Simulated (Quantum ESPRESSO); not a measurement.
# AlP, zinc blende or diamond type, strained in the (001) plane, stepped through biaxial strain in the plane, part 5 of 6

What law, if any, do the results for AlP, zinc blende or diamond type, strained in the (001) plane follow against biaxial strain in the plane?

Quantum ESPRESSO 7.5; plane-wave DFT, PBE, GBRV ultrasoft pseudopotentials.

So far. Step 6 (Variable-cell relaxation, -3 %):  The last row is no step: it is a fresh SCF in the final cell with a new plane-wave basis, -0 meV from the row before. Step 8 (Complex bands with pwcond.x, -3 %): The message: “gep_x (266): error on zggev”. 

The structure was built from a prototype and need not be the compound's stable phase.

## (9) Variable-cell relaxation, 3 %

The input, m7.relax.in:

```
&control
  prefix = 'm7.relax'
  outdir = './out'
  pseudo_dir = './pseudo'
  nstep = 40
  forc_conv_thr = 0.001
  calculation = 'vc-relax'
/
&system
  ibrav = 0
  nat = 4
  ntyp = 2
  ecutwfc = 50
  ecutrho = 250
  occupations = 'fixed'
/
&electrons
  conv_thr = 1e-10
  mixing_beta = 0.6
  electron_maxstep = 120
/
&ions
/
&cell
  cell_dofree = 'z'
  press_conv_thr = 0.3
/
ATOMIC_SPECIES
  Al  26.9815  al_pbe_v1.uspp.F.UPF
  P   30.9738  p_pbe_v1.5.uspp.F.UPF
CELL_PARAMETERS angstrom
  4.01142554318000 0.00000000000000 0.00000000000000
  0.00000000000000 4.01142554318000 0.00000000000000
  0.00000000000000 0.00000000000000 5.50091421300000
ATOMIC_POSITIONS crystal
  Al  0.000000000000 0.000000000000 0.000000000000
  P   0.500000000000 0.000000000000 0.249999997900
  Al  0.500000000000 0.500000000000 0.500000000000
  P   0.000000000000 0.500000000000 0.750000002100
K_POINTS automatic
  6 6 6 0 0 0
```

Started as:

```
> OMP_NUM_THREADS=1 mpirun -n 4 pw.x -nk 4 -in m7.relax.in > m7.relax.out
```

What it wrote:

```text
[banner, memory and clock lines left out]
Program PWSCF v.7.5 starts
[...]
Message from routine setup:
[...]
number of electrons       =        16.00
     number of Kohn-Sham states=            8
     kinetic-energy cutoff     =      50.0000  Ry
     charge density cutoff     =     250.0000  Ry
[...]
number of k points=    40
[...]
Dense  grid:    39789 G-vectors     FFT dimensions: (  40,  40,  54)
[...]
Starting wfcs are   16 randomized atomic wfcs
[...]
estimated scf accuracy    <       0.18314969 Ry
[...]
estimated scf accuracy    <       0.01812187 Ry
[...]
estimated scf accuracy    <       0.00268158 Ry
[...]
estimated scf accuracy    <       0.00058965 Ry
[...]
estimated scf accuracy    <       0.00008281 Ry
[...]
estimated scf accuracy    <       0.00000829 Ry
[...]
estimated scf accuracy    <       0.00000359 Ry
[...]
estimated scf accuracy    <       0.00000282 Ry
[...]
estimated scf accuracy    <          3.3E-09 Ry
[...]
estimated scf accuracy    <       0.00000014 Ry
[...]
estimated scf accuracy    <       0.00000005 Ry
[...]
estimated scf accuracy    <       0.00000005 Ry
[...]
estimated scf accuracy    <          1.1E-09 Ry
[...]
highest occupied level (ev):     4.3328
!    total energy              =     -44.62934320 Ry
     estimated scf accuracy    <          1.9E-11 Ry
[...]
one-electron contribution =       5.67308237 Ry
     hartree contribution      =       3.93872765 Ry
     xc contribution           =     -20.32013039 Ry
     ewald contribution        =     -33.92102283 Ry
     convergence has been achieved in  14 iterations
[...]
Total force =     0.000000     Total SCF correction =     0.000002
[...]
estimated scf accuracy    <       0.00000545 Ry
[...]
estimated scf accuracy    <       0.00000067 Ry
[...]
estimated scf accuracy    <       0.00000002 Ry
[...]
estimated scf accuracy    <          1.6E-09 Ry
[...]
highest occupied level (ev):     4.3949
!    total energy              =     -44.62994494 Ry
     estimated scf accuracy    <          6.7E-11 Ry
[...]
one-electron contribution =       5.75978508 Ry
     hartree contribution      =       3.92301640 Ry
     xc contribution           =     -20.33054080 Ry
     ewald contribution        =     -33.98220561 Ry
     convergence has been achieved in   5 iterations
[...]
Total force =     0.000000     Total SCF correction =     0.000000
[...]
WARNING: bfgs curvature condition failed, Theta= 0.966
[...]
estimated scf accuracy    <       0.00000660 Ry
[...]
estimated scf accuracy    <       0.00000082 Ry
[...]
estimated scf accuracy    <       0.00000003 Ry
[...]
estimated scf accuracy    <          1.9E-09 Ry
[...]
estimated scf accuracy    <          8.5E-11 Ry
[...]
estimated scf accuracy    <          3.5E-12 Ry
[...]
highest occupied level (ev):     4.4637
!    total energy              =     -44.63047561 Ry
     estimated scf accuracy    <          1.0E-12 Ry
[...]
one-electron contribution =       5.85640266 Ry
     hartree contribution      =       3.90546626 Ry
     xc contribution           =     -20.34203671 Ry
     ewald contribution        =     -34.05030782 Ry
     convergence has been achieved in   7 iterations
[...]
Total force =     0.000000     Total SCF correction =     0.000000
[...]
estimated scf accuracy    <       0.00001482 Ry
[...]
estimated scf accuracy    <       0.00000186 Ry
[...]
estimated scf accuracy    <       0.00000006 Ry
[...]
estimated scf accuracy    <          4.0E-09 Ry
[...]
estimated scf accuracy    <          2.8E-10 Ry
[...]
estimated scf accuracy    <          8.7E-12 Ry
[...]
estimated scf accuracy    <          3.7E-12 Ry
[...]
highest occupied level (ev):     4.5681
!    total energy              =     -44.63101188 Ry
     estimated scf accuracy    <          3.4E-13 Ry
[...]
one-electron contribution =       6.00382513 Ry
     hartree contribution      =       3.87858718 Ry
     xc contribution           =     -20.35935896 Ry
     ewald contribution        =     -34.15406523 Ry
     convergence has been achieved in   8 iterations
[...]
Total force =     0.000000     Total SCF correction =     0.000000
[...]
estimated scf accuracy    <       0.00002100 Ry
[...]
estimated scf accuracy    <       0.00000291 Ry
[...]
estimated scf accuracy    <       0.00000007 Ry
[...]
estimated scf accuracy    <       0.00000001 Ry
[...]
estimated scf accuracy    <          1.4E-09 Ry
[...]
estimated scf accuracy    <          2.7E-11 Ry
[...]
estimated scf accuracy    <          2.9E-12 Ry
[...]
highest occupied level (ev):     4.6967
!    total energy              =     -44.63124030 Ry
     estimated scf accuracy    <          5.4E-13 Ry
[...]
one-electron contribution =       6.18680631 Ry
     hartree contribution      =       3.84506782 Ry
     xc contribution           =     -20.38050558 Ry
     ewald contribution        =     -34.28260884 Ry
     convergence has been achieved in   8 iterations
[...]
Total force =     0.000000     Total SCF correction =     0.000000
[...]
estimated scf accuracy    <          2.1E-09 Ry
[...]
estimated scf accuracy    <          2.7E-10 Ry
[...]
estimated scf accuracy    <          8.4E-12 Ry
[...]
highest occupied level (ev):     4.6954
!    total energy              =     -44.63124032 Ry
     estimated scf accuracy    <          4.8E-13 Ry
[...]
one-electron contribution =       6.18499895 Ry
     hartree contribution      =       3.84539909 Ry
     xc contribution           =     -20.38029823 Ry
     ewald contribution        =     -34.28134014 Ry
     convergence has been achieved in   4 iterations
[...]
Total force =     0.000000     Total SCF correction =     0.000000
[...]
number of electrons       =        16.00
     number of Kohn-Sham states=            8
     kinetic-energy cutoff     =      50.0000  Ry
     charge density cutoff     =     250.0000  Ry
[...]
number of k points=    40
[...]
Dense  grid:    38651 G-vectors     FFT dimensions: (  40,  40,  54)
[...]
Starting wfcs are   16 randomized atomic wfcs
[...]
estimated scf accuracy    <       0.18580318 Ry
[...]
estimated scf accuracy    <       0.01364404 Ry
[...]
estimated scf accuracy    <       0.00175801 Ry
[...]
estimated scf accuracy    <       0.00031304 Ry
[...]
estimated scf accuracy    <       0.00002342 Ry
[...]
estimated scf accuracy    <       0.00003365 Ry
[...]
estimated scf accuracy    <       0.00000003 Ry
[...]
estimated scf accuracy    <       0.00000017 Ry
[...]
estimated scf accuracy    <       0.00000001 Ry
[...]
estimated scf accuracy    <          7.9E-09 Ry
[...]
estimated scf accuracy    <          2.5E-10 Ry
[...]
highest occupied level (ev):     4.6954
!    total energy              =     -44.63123755 Ry
     estimated scf accuracy    <          9.5E-13 Ry
[...]
one-electron contribution =       6.18499706 Ry
     hartree contribution      =       3.84540113 Ry
     xc contribution           =     -20.38029560 Ry
     ewald contribution        =     -34.28134014 Ry
     convergence has been achieved in  12 iterations
[...]
Total force =     0.000000     Total SCF correction =     0.000001
[...]
```

The job ended after 35 s (4 MPI ranks of Intel Xeon Platinum 8488C (Sapphire Rapids), shared host; peak memory 0.43 GiB; 2.3 min of CPU time).

Step by step:

```
step  energy less that of the first step (eV)  largest force (eV/Å)  volume (Å³)
   1                                   0.0000                0.0000        88.52
   2                                  -0.0082                0.0000        88.05
   3                                  -0.0154                0.0000        87.54
   4                                  -0.0227                0.0000        86.78
   5                                  -0.0258                0.0000        85.85
   6                                  -0.0258                0.0000        85.85
   7                                  -0.0258                0.0000        85.85
```

```
conventional cell, symmetrised  before  after  change
                         a (Å)   4.011  4.011  -0.0 %
                         b (Å)   4.011  4.011  -0.0 %
                         c (Å)   5.501  5.335  -3.0 %
              volume (Å³/atom)   22.13  21.46  -3.0 %
```

The relaxed structure:

```cif
data_structure
_symmetry_space_group_name_H-M 'P 1'
_symmetry_Int_Tables_number 1
_cell_length_a 4.0114
_cell_length_b 4.0114
_cell_length_c 5.3354
_cell_angle_alpha 90.000
_cell_angle_beta 90.000
_cell_angle_gamma 90.000
_cell_volume 85.85
loop_
_atom_site_label
_atom_site_type_symbol
_atom_site_fract_x
_atom_site_fract_y
_atom_site_fract_z
_atom_site_occupancy
Al1 Al 0.00000 0.00000 0.00000 1
P2 P 0.50000 0.00000 0.25000 1
Al3 Al 0.50000 0.50000 0.50000 1
P4 P 0.00000 0.50000 0.75000 1
```

 The last row is no step: it is a fresh SCF in the final cell with a new plane-wave basis, +0 meV from the row before.

Numbers from this step:

| Item | Value |
| --- | --- |
| free energy | -607.2389 eV |
| valence top, on the run's zero | 4.695 eV |

## (10) Self-consistent run, 3 %

The input, m7.scf.in:

```
&control
  prefix = 'm7.scf'
  outdir = './out'
  pseudo_dir = './pseudo'
  calculation = 'scf'
  tprnfor = .true.
/
&system
  ibrav = 0
  nat = 4
  ntyp = 2
  ecutwfc = 40
  ecutrho = 200
  occupations = 'fixed'
  nbnd = 12
/
&electrons
  conv_thr = 1e-09
  mixing_beta = 0.6
  electron_maxstep = 120
/
ATOMIC_SPECIES
  Al  26.9815  al_pbe_v1.uspp.F.UPF
  P   30.9738  p_pbe_v1.5.uspp.F.UPF
CELL_PARAMETERS angstrom
  4.01142554300000 0.00000000000000 0.00000000000000
  0.00000000000000 4.01142554300000 0.00000000000000
  0.00000000000000 0.00000000000000 5.33539912900000
ATOMIC_POSITIONS crystal
  Al  0.000000000000 0.000000000000 0.000000000000
  P   0.500000000000 0.000000000000 0.249999999300
  Al  0.500000000000 0.500000000000 0.500000000000
  P   0.000000000000 0.500000000000 0.750000000700
K_POINTS automatic
  6 6 6 0 0 0
```

Started as:

```
> OMP_NUM_THREADS=1 mpirun -n 4 pw.x -nk 4 -in m7.scf.in > m7.scf.out
```

What it wrote:

```text
[banner, memory and clock lines left out]
Program PWSCF v.7.5 starts
[...]
Message from routine setup:
[...]
number of electrons       =        16.00
     number of Kohn-Sham states=           12
     kinetic-energy cutoff     =      40.0000  Ry
     charge density cutoff     =     200.0000  Ry
[...]
number of k points=    40
[...]
Dense  grid:    27689 G-vectors     FFT dimensions: (  36,  36,  45)
[...]
Starting wfcs are   16 randomized atomic wfcs
[...]
estimated scf accuracy    <       0.18130386 Ry
[...]
estimated scf accuracy    <       0.01736238 Ry
[...]
estimated scf accuracy    <       0.00205500 Ry
[...]
estimated scf accuracy    <       0.00017384 Ry
[...]
estimated scf accuracy    <       0.00001170 Ry
[...]
estimated scf accuracy    <       0.00000011 Ry
[...]
estimated scf accuracy    <       0.00000005 Ry
[...]
estimated scf accuracy    <       0.00000002 Ry
[...]
estimated scf accuracy    <          1.0E-09 Ry
[...]
highest occupied, lowest unoccupied level (ev):     4.6955    6.0151
!    total energy              =     -44.63119029 Ry
     estimated scf accuracy    <          3.5E-10 Ry
[...]
one-electron contribution =       6.18511326 Ry
     hartree contribution      =       3.84537202 Ry
     xc contribution           =     -20.38033541 Ry
     ewald contribution        =     -34.28134015 Ry
     convergence has been achieved in  10 iterations
[...]
Total force =     0.000001     Total SCF correction =     0.000009
[...]
```

The job ended after 5.5 s (4 MPI ranks; peak memory 0.35 GiB).

Read from the output:

- free energy: -607.2383 eV
- valence top, on the run's zero: 4.696 eV
- conduction bottom, on the run's zero: 6.015 eV
- gap by band count: 1.320 eV

## (11) Complex bands with pwcond.x, 3 %

The input, m7.cbs.in:

```
&inputcond
  outdir = './out'
  prefixl = 'm7.scf'
  band_file = 'm7.cbs'
  ikind = 0
  ewind = 4.0
  epsproj = 1e-05
  nz1 = 7
  energy0 = 4.0
  denergy = -0.1
/
3
  0.00000000 0.00000000 1.00000000
  0.50000000 0.00000000 1.00000000
  0.50000000 0.50000000 1.00000000
51
```

Started as:

```
> OMP_NUM_THREADS=1 mpirun -n 4 pwcond.x -in m7.cbs.in > m7.cbs.out
```

What it wrote:

```text
[banner, memory and clock lines left out]
Program PWCOND v.7.5 starts
[citation notice left out]

[...]
./out/m7.scf.save/

     IMPORTANT: XC functional enforced from input :
     Exchange-correlation= PBE
                           (   1   4   3   4   0   0   0)
     Any further DFT definition will be discarded
     Please, verify this is what you really want

     Reading collected, re-writing distributed wavefunctions

===== INPUT FILE containing the left lead =====

     GEOMETRY:

     lattice parameter (alat)  =       7.5805  a.u.
[...]
0.1745367  -0.0000000   3.9000000
  -0.2614503   0.0000000   3.9000000
   0.4924179   0.0000000   3.9000000
[... further energies and points left out ...]
---  E-Ef =   -0.9000000  k =    0.5000000   0.5000000
---  ie =         50  ik =          3
 Nchannels of the left tip =            0
 Right moving states:
   k1(2pi/a)   k2(2pi/a)   E-Ef (eV)
 Left moving states:
   k1(2pi/a)   k2(2pi/a)   E-Ef (eV)

---  E-Ef =   -1.0000000  k =    0.5000000   0.5000000
---  ie =         51  ik =          3
 Nchannels of the left tip =            0
 Right moving states:
   k1(2pi/a)   k2(2pi/a)   E-Ef (eV)
 Left moving states:
   k1(2pi/a)   k2(2pi/a)   E-Ef (eV)

[...]
```

It took 1.8 min on 4 MPI ranks; peak memory 0.3 GiB; 7 min of CPU time.

K across = (0, 0) in the cell's reciprocal vectors; values within 0.0025 1/Å of each other count once, columns are sorted by size at each energy, a dash where no further value was kept. Im kz of the slowest decaying states against energy, zero at the highest filled level of the SCF mesh:

```
energy (eV)  decay 1 (Å⁻¹)  decay 2 (Å⁻¹)  decay 3 (Å⁻¹)
      -1.00          0.617          0.852           1.58
      -0.80          0.594          0.818           1.57
      -0.70          0.582          0.801           1.56
      -0.50          0.557          0.765           1.54
      -0.30          0.531          0.727           1.52
      -0.10          0.149          0.503          0.687
       0.00          0.007          0.186          0.489
       0.20          0.094          0.239          0.458
       0.40          0.126          0.275          0.423
       0.60          0.147          0.303          0.384
       0.70          0.154          0.314          0.361
       0.90          0.165          0.307          0.332
       1.10          0.171          0.229          0.345
       1.20          0.172           0.35          0.362
       1.40          0.172          0.302          0.358
       1.60          0.168          0.235          0.363
       1.80          0.147           0.16          0.365
       1.90          0.072          0.154          0.364
       2.10          0.137          0.362           1.29
       2.30          0.113          0.358           1.27
       2.40          0.096          0.354           1.25
       2.60           0.03          0.346           1.23
       2.80          0.335           1.21           1.27
       3.00          0.321           1.19           1.25
       3.10          0.312           1.18           1.24
       3.30          0.293           1.15           1.22
       3.50          0.269           1.13           1.20
       3.70          0.024           0.24           1.10
       3.80          0.223           1.09           1.17
       4.00           0.18           1.06           1.15
```

(Continued in part 6 of 6.)

[Logs are printed without paths, hosts, clocks, repeated set-up lines and the standing remarks that a program may print on its own settings, such as how far it seeks lower states.]

[Hosts, paths, dates, database ids (printed as entryN), source tags and the programs' standing remarks are cut or masked in the printed files.]

[Maps of the electrostatic potential energy from the unnamed code leave out the sawtooth potential of an applied field or a dipole correction, so their vacuum need not be flat; planar profiles and work functions include it.]
